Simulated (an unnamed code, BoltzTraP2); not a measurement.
# Strain and the band edges of NaMgBr3 (invented, perovskite type)

Aim: how do the band edges of NaMgBr3 (invented, perovskite type) move and split under small strains? The cell was relaxed beforehand at this level; its volume lies 2.6 % under that of the starting entry.

Main program and level: unnamed code; DFT PBE, scalar-relativistic, plane waves, PAW.

**1. Starting point**

The structure is cubic, space group Pm-3m (No. 221). Conventional cell: a = 5.312 Å, b = 5.312 Å, c = 5.312 Å, α = 90.00°, β = 90.00°, γ = 90.00°. Nearest to Na lie 12 Br at 3.76 Å. Nearest to Mg lie 6 Br at 2.66 Å. Nearest to Br lie 2 Mg at 2.66 Å and 4 Na at 3.76 Å. Farther neighbours and most contacts between anions are not listed.

**2. Tighter thresholds**

The runs that follow take small differences, which need a base closer to rest than an ordinary relaxation gives.

Contents of input.yaml:

```yaml
crystal:
  lattice:
    - [5.3124712926, 0.0, 0.0]
    - [0.0, 5.3124712926, 0.0]
    - [0.0, 0.0, 5.3124712926]
  atoms:
    - { symbol: Na, position: [0.0, 0.0, 0.0] }
    - { symbol: Mg, position: [0.5, 0.5, 0.5] }
    - { symbol: Br, position: [0.5, 0.5, 0.0] }
    - { symbol: Br, position: [0.5, 0.0, 0.5] }
    - { symbol: Br, position: [0.0, 0.5, 0.5] }
kpoints:
  mp_grid: { grid: [4, 4, 4] }
hamiltonian:
  xc: pbe
scf:
  occupations: { method: fixed }
output:
  forces: true
  stress: true
  eigenvalues: true
relax:
  adjacent_minimum: "off"
  f_tol: 0.001
  max_steps: 60
  cell: { stress_tol: 0.01 }
```

On the command line:

```console
$ dft run input.yaml --threads 4 --pin off --max-ram 9216MiB --backend cpu --events-out ev --progress --plain --runs-dir out
```

Numbers of over 12 decimals in the logs are rounded to 6 here.

The log of the run:

```text
Engine: dft, aarch64-unknown-linux-gnu
Pseudopotentials: kind: paw
Pseudopotential: Na, paw, valence charge 9, recommended cutoff 420 eV (normal), Na.paw
Pseudopotential: Mg, paw, valence charge 10, recommended cutoff 420 eV (normal), Mg.paw
Pseudopotential: Br, paw, valence charge 7, recommended cutoff 420 eV (normal), Br.paw
Functional definition: PBE
  parameter kappa = 0.804
[...]
F+E_penalty+E_count = -11766.62643986 eV   max|allowed force component| = 2.128e-29 eV/Å   (the final SCF, on the basis selected at the relaxed cell)
  cell:  # Å, volume = 149.9839 Å³
    - [5.313103, 0, 0.0]
    - [0.0, 5.313103, 0]
    - [0.0, 0, 5.313103]
  atoms:
    - { symbol: Na, position: [0, 0, 0] }
    - { symbol: Mg, position: [0.5, 0.5, 0.5] }
    - { symbol: Br, position: [0.5, 0.5, 0] }
    - { symbol: Br, position: [0.5, 0, 0.5] }
    - { symbol: Br, position: [0, 0.5, 0.5] }
[key lines of the parts left out:]
SCF converged after 9 iterations
Free energy (F): -11766.626440 eV
Fermi energy:    1.941227 eV
P = ⅓ Tr σ = 0.0055 GPa (0.055 kbar)
```

Elapsed: 2.2 s, on 4 threads of Arm Neoverse V2, shared host; peak memory 0.41 GiB; 7.6 s of CPU time.

Little changed from the start: no atom moved by 0.005 Å and no cell edge by 0.1 %.

A gap read on the k-mesh alone can miss the band edges.

This step gave:

```
free energy                         : -11766.6264 eV
pressure                            : 0.005509 GPa
energy per atom                     : -2353.3253 eV
volume per atom                     : 30.00 Å³
VBM k                               : -0.5, -0.5, -0.5
CBM k                               : 0, 0, 0
gap on the ground-state mesh        : 2.752 eV
direct gap on the ground-state mesh : 3.277 eV
```

**3. Curvature at the band edges**

The curvature is taken from levels at small steps around each extremum, in 13 directions and at two step lengths.

Contents of input.yaml:

```yaml
crystal:
  lattice:
    - [5.313102694, 0.0, 0.0]
    - [0.0, 5.313102694, 0.0]
    - [0.0, 0.0, 5.313102694]
  atoms:
    - { symbol: Na, position: [0.0, 0.0, 0.0] }
    - { symbol: Mg, position: [0.5, 0.5, 0.5] }
    - { symbol: Br, position: [0.5, 0.5, 0.0] }
    - { symbol: Br, position: [0.5, 0.0, 0.5] }
    - { symbol: Br, position: [0.0, 0.5, 0.5] }
kpoints:
  mp_grid: { grid: [4, 4, 4] }
hamiltonian:
  xc: pbe
scf:
  occupations: { method: gaussian, width: 0.01 }
  n_extra_bands: 11
output:
  eigenvalues: true
  eigenstates:
    kpoints:
      - [0.0, 0.0, 0.0]
      - [0.006764852, 0.0, 0.0]
      - [0.0, 0.006764852, 0.0]
      - [0.0, 0.0, 0.006764852]
      - [0.004783473, 0.004783473, 0.0]
      - [0.004783473, -0.004783473, 0.0]
      - [0.004783473, 0.0, 0.004783473]
      - [0.004783473, 0.0, -0.004783473]
      [... 151 more points cut here ...]
checkpoint:
  read: start.run
  write: ck
  compress: false
  write_wavefunctions: false
  write_every: 100000
```

The log of the run:

```text
Warning: checkpoint.read: basis.xc_grid differs: saved 2, current 1 (points along each axis for each point of the dense box; where the key is left out runs that use forces, runs that use the stress, dielectric runs by a finite field, finite-displacement phonons, runs of phonons.displacement_patterns under a GGA or a meta-GGA, phonons by method: dfpt, dielectric runs by the response, runs on support functions, runs on [...]
[...]
--- Band table (eV; the first three rows and the last of 10) ---
  k-point 0: bands = [... 16 lower, 1.1466, 1.4160, 1.4160, 1.4160, 4.6928, 5.1502, 8.9902, 8.9902, ... 7 higher]
  k-point 1: bands = [... 16 lower, 0.9565, 1.0370, 1.3383, 1.3383, 5.6224, 5.8479, 8.6412, 9.1949, ... 7 higher]
  k-point 2: bands = [... 16 lower, 0.6811, 0.9338, 1.3236, 1.3236, 6.9319, 6.9746, 7.5073, 9.4786, ... 7 higher]
  k-point 9: bands = [... 16 lower, 0.8385, 1.9412, 1.9412, 1.9412, 5.8271, 7.7969, 7.7969, 7.7969, ... 7 higher]
[key lines of the parts left out:]
SCF converged after 3 iterations
Free energy (F): -11766.626201 eV
Fermi energy:    3.317024 eV
```

Run time: 7 s. Hardware: 4 threads; peak memory 0.6 GiB; 27 s of CPU time.

Numbers from this step:

- free energy: -11766.6262 eV
- energy per atom: -2353.3252 eV
- gap: 2.752 eV
- least direct gap at the extrema: 3.277 eV

Principal masses from central differences at 0.008 and 0.03 1/Å; none where several bands meet, where no mass tensor could be fitted or where the gap at the point is too small for a parabola. Band extrema:

```tsv
band	point	k1	k2	k3	valleys in the zone	degeneracy	E - E_VBM (eV)	direct gap there (eV)	m1 (m_e)	m2 (m_e)	m3 (m_e)	DOS mass of one valley (m_e)	conductivity mass (m_e)	non-parabolicity (1/eV)
conduction	Γ	0	0	0	1	1	2.752	3.277	0.264	0.264	0.264	0.264	0.264	-
valence	R	-0.5	-0.5	-0.5	1	3	0	3.886	-	-	-	-	-	-
valence	Γ	0	0	0	1	3	-0.5251	3.277	-	-	-	-	-	-
```

The refined gap is 2.752 eV, within a few meV of the value on the ground-state mesh. The valence top is threefold here, which spin–orbit coupling would split.

**4. Strained cell: uniform, +0.5 %**

Uniform scaling of the cell gives the volume potentials and the stiffness against it.

The cell differs from the one that the last finished run ended in (a 5.313 → 5.340 Å, b 5.313 → 5.340 Å, c 5.313 → 5.340 Å).

Contents of input.yaml:

```yaml
crystal:
  lattice:
    - [5.3396682075, 0.0, 0.0]
    - [0.0, 5.3396682075, 0.0]
    - [0.0, 0.0, 5.3396682075]
  atoms:
    - { symbol: Na, position: [0.0, 0.0, 0.0] }
    - { symbol: Mg, position: [0.5, 0.5, 0.5] }
    - { symbol: Br, position: [0.5, 0.5, 0.0] }
    - { symbol: Br, position: [0.5, 0.0, 0.5] }
    - { symbol: Br, position: [0.0, 0.5, 0.5] }
kpoints:
  mp_grid: { grid: [4, 4, 4] }
hamiltonian:
  xc: pbe
scf:
  occupations: { method: gaussian, width: 0.01 }
  n_extra_bands: 9
output:
  forces: true
  stress: true
  eigenvalues: true
  eigenstates: { kpoints: [[0.0, 0.0, 0.0], [0.5, 0.5, 0.5]] }
  write_potential: true
  volumetric_format: npy
```

The log of the run:

```text
[...]
Crystal: 5 atoms, lattice volume = 152.245 Å³
Basis set: ecut = 420 eV, 2945 PW (Γ), exchange–correlation on 72×72×72 points (8 copies of the dense FFT grid, shifted against one another)
Bands: 29, of which v1, the nominal top of the filled ones, is band 20 counted from 1 (19 counted from 0)
Symmetry: 48 space group operations
[...]
k-points: 10 of 64
[...]
k-point 0: bands = [... 16 lower, 1.0420, 1.2999, 1.2999, 1.2999, 4.5097, 5.0346, 8.8802, 8.8802, ... 5 higher]
  k-point 1: bands = [... 16 lower, 0.8575, 0.9365, 1.2252, 1.2252, 5.4588, 5.6929, 8.5092, 9.0894, ... 5 higher]
  k-point 2: bands = [... 16 lower, 0.5903, 0.8370, 1.2114, 1.2114, 6.7299, 6.8191, 7.3817, 9.3703, ... 5 higher]
  k-point 9: bands = [... 16 lower, 0.7277, 1.8157, 1.8157, 1.8157, 5.7143, 7.6450, 7.6450, 7.6450, ... 5 higher]
[key lines of the parts left out:]
SCF converged after 6 iterations
Free energy (F): -11766.623846 eV
Fermi energy:    3.162743 eV
P = ⅓ Tr σ = -0.3666 GPa (-3.666 kbar)
```

Wall time 1 s (4 threads); peak memory 0.4 GiB; 3.5 s of CPU time.

From the run's Fermi level; bands 1 to 20 are filled. Levels at the listed points:

```tsv
k1	k2	k3	band 18 (eV)	band 19 (eV)	band 20 (eV)	band 21 (eV)	band 22 (eV)	band 23 (eV)
0	0	0	-1.863	-1.863	-1.863	1.347	1.872	5.717
0.5	0.5	0.5	-1.347	-1.347	-1.347	2.552	4.482	4.482
```

The pressure is -0.37 GPa.

The run ends at a pressure of -0.37 GPa.

**5. Strained cell: uniform, -0.5 %**

The same strain reversed: the difference of the two runs gives the linear term.

The cell differs from the one that the last finished run ended in (a 5.340 → 5.287 Å, b 5.340 → 5.287 Å, c 5.340 → 5.287 Å).

input.yaml: that of step 4 with these lines changed.

```diff
@@ -2,5 +2,5 @@
   lattice:
-    - [5.3396682075, 0.0, 0.0]
-    - [0.0, 5.3396682075, 0.0]
-    - [0.0, 0.0, 5.3396682075]
+    - [5.2865371805, 0.0, 0.0]
+    - [0.0, 5.2865371805, 0.0]
+    - [0.0, 0.0, 5.2865371805]
   atoms:
```

The log of the run:

```text
[...]
Crystal: 5 atoms, lattice volume = 147.745 Å³
Basis set: ecut = 420 eV, 2945 PW (Γ), exchange–correlation on 72×72×72 points (8 copies of the dense FFT grid, shifted against one another)
Bands: 29, of which v1, the nominal top of the filled ones, is band 20 counted from 1 (19 counted from 0)
Symmetry: 48 space group operations
[...]
k-points: 10 of 64
[...]
k-point 0: bands = [... 16 lower, 1.2536, 1.5350, 1.5350, 1.5350, 4.8806, 5.2687, 9.0955, 9.0955, ... 5 higher]
  k-point 1: bands = [... 16 lower, 1.0577, 1.1396, 1.4540, 1.4540, 5.7782, 6.0181, 8.7745, 9.3023, ... 5 higher]
  k-point 2: bands = [... 16 lower, 0.7738, 1.0327, 1.4384, 1.4384, 7.1329, 7.1373, 7.6364, 9.5887, ... 5 higher]
  k-point 9: bands = [... 16 lower, 0.9520, 2.0696, 2.0696, 2.0696, 5.9418, 7.9522, 7.9522, 7.9522, ... 5 higher]
[key lines of the parts left out:]
SCF converged after 6 iterations
Free energy (F): -11766.623576 eV
Fermi energy:    3.475153 eV
P = ⅓ Tr σ = 0.4059 GPa (4.059 kbar)
```

Wall time 1 s (4 threads); peak memory 0.39 GiB.

From the run's Fermi level; bands 1 to 20 are filled. Levels at the listed points:

```tsv
k1	k2	k3	band 18 (eV)	band 19 (eV)	band 20 (eV)	band 21 (eV)	band 22 (eV)	band 23 (eV)
0	0	0	-1.94	-1.94	-1.94	1.405	1.794	5.62
0.5	0.5	0.5	-1.405	-1.405	-1.405	2.467	4.477	4.477
```

The pressure is 0.41 GPa.

The run ends at a pressure of 0.41 GPa.

**6. Strained cell: along z, +0.5 %**

A stretch along z lowers the symmetry: it can split degenerate edges and shift valleys on the z axis against those on x and y.

The cell differs from the one that the last finished run ended in (a 5.287 → 5.313 Å, b 5.287 → 5.313 Å, c 5.287 → 5.340 Å).

input.yaml: that of step 5 with these lines changed.

```diff
@@ -2,5 +2,5 @@
   lattice:
-    - [5.2865371805, 0.0, 0.0]
-    - [0.0, 5.2865371805, 0.0]
-    - [0.0, 0.0, 5.2865371805]
+    - [5.313102694, 0.0, 0.0]
+    - [0.0, 5.313102694, 0.0]
+    - [0.0, 0.0, 5.3396682075]
   atoms:
```

The log of the run:

```text
[...]
Crystal: 5 atoms, lattice volume = 150.734 Å³
Basis set: ecut = 420 eV, 2945 PW (Γ), exchange–correlation on 72×72×72 points (8 copies of the dense FFT grid, shifted against one another)
Bands: 29, of which v1, the nominal top of the filled ones, is band 20 counted from 1 (19 counted from 0)
Symmetry: 16 space group operations
[...]
k-points: 18 of 64
[...]
k-point 0: bands = [... 16 lower, 1.1132, 1.3753, 1.3753, 1.3810, 4.6321, 5.1114, 8.9498, 8.9498, ... 5 higher]
  k-point 1: bands = [... 16 lower, 0.9259, 1.0027, 1.3031, 1.3031, 5.5611, 5.7918, 8.5931, 9.1676, ... 5 higher]
  k-point 2: bands = [... 16 lower, 0.6599, 0.9033, 1.2893, 1.2893, 6.8437, 6.9049, 7.4707, 9.4439, ... 5 higher]
  k-point 17: bands = [... 16 lower, 0.8027, 1.8949, 1.8949, 1.9073, 5.7895, 7.7145, 7.7620, 7.7620, ... 5 higher]
[key lines of the parts left out:]
SCF converged after 6 iterations
Free energy (F): -11766.625934 eV
Fermi energy:    3.269701 eV
P = ⅓ Tr σ = -0.1203 GPa (-1.203 kbar)
```

Run time: 1.5 s. Hardware: 4 threads; peak memory 0.43 GiB.

From the run's Fermi level; bands 1 to 20 are filled. Levels at the listed points:

```tsv
k1	k2	k3	band 18 (eV)	band 19 (eV)	band 20 (eV)	band 21 (eV)	band 22 (eV)	band 23 (eV)
0	0	0	-1.894	-1.894	-1.889	1.362	1.842	5.68
0.5	0.5	0.5	-1.375	-1.375	-1.362	2.52	4.445	4.492
```

At this level the gap is 2.72 eV on the k-mesh of the self-consistent run, which can miss the band edges.

**7. Strained cell: along z, -0.5 %**

The opposite sign, so that central differences cancel the even orders.

The cell differs from the one that the last finished run ended in (c 5.340 → 5.287 Å).

input.yaml: that of step 6 with these lines changed.

```diff
@@ -4,3 +4,3 @@
     - [0.0, 5.313102694, 0.0]
-    - [0.0, 0.0, 5.3396682075]
+    - [0.0, 0.0, 5.2865371805]
   atoms:
```

The log of the run:

```text
[...]
Crystal: 5 atoms, lattice volume = 149.234 Å³
Basis set: ecut = 420 eV, 2945 PW (Γ), exchange–correlation on 72×72×72 points (8 copies of the dense FFT grid, shifted against one another)
Bands: 29, of which v1, the nominal top of the filled ones, is band 20 counted from 1 (19 counted from 0)
Symmetry: 16 space group operations
[...]
k-points: 18 of 64
[...]
k-point 0: bands = [... 16 lower, 1.1855, 1.4516, 1.4576, 1.4576, 4.7558, 5.1893, 9.0134, 9.0284, ... 5 higher]
  k-point 1: bands = [... 16 lower, 0.9875, 1.0715, 1.3739, 1.3739, 5.6843, 5.9057, 8.6890, 9.2224, ... 5 higher]
  k-point 2: bands = [... 16 lower, 0.7024, 0.9644, 1.3581, 1.3581, 7.0223, 7.0451, 7.5435, 9.5136, ... 5 higher]
  k-point 17: bands = [... 16 lower, 0.8774, 1.9754, 1.9878, 1.9878, 5.8654, 7.8324, 7.8324, 7.8809, ... 5 higher]
[key lines of the parts left out:]
SCF converged after 6 iterations
Free energy (F): -11766.625864 eV
Fermi energy:    3.371802 eV
P = ⅓ Tr σ = 0.1369 GPa (1.369 kbar)
```

Elapsed: 1.5 s, on 4 threads; peak memory 0.43 GiB; 5.3 s of CPU time.

From the run's Fermi level; bands 1 to 20 are filled. Levels at the listed points:

```tsv
k1	k2	k3	band 18 (eV)	band 19 (eV)	band 20 (eV)	band 21 (eV)	band 22 (eV)	band 23 (eV)
0	0	0	-1.92	-1.914	-1.914	1.384	1.817	5.642
0.5	0.5	0.5	-1.396	-1.384	-1.384	2.494	4.461	4.461
```

The run ends at a pressure of 0.14 GPa.

(Part 1 of 2 ends here.)

[Launcher and loader lines and one remark on files are left out of these logs.]

[Logs are printed without paths, hosts, clocks, repeated set-up lines and the standing remarks that a program may print on its own settings, such as how far it seeks lower states.]

[Hosts, paths, dates, database ids (printed as entryN), source tags and the programs' standing remarks are cut or masked in the printed files.]
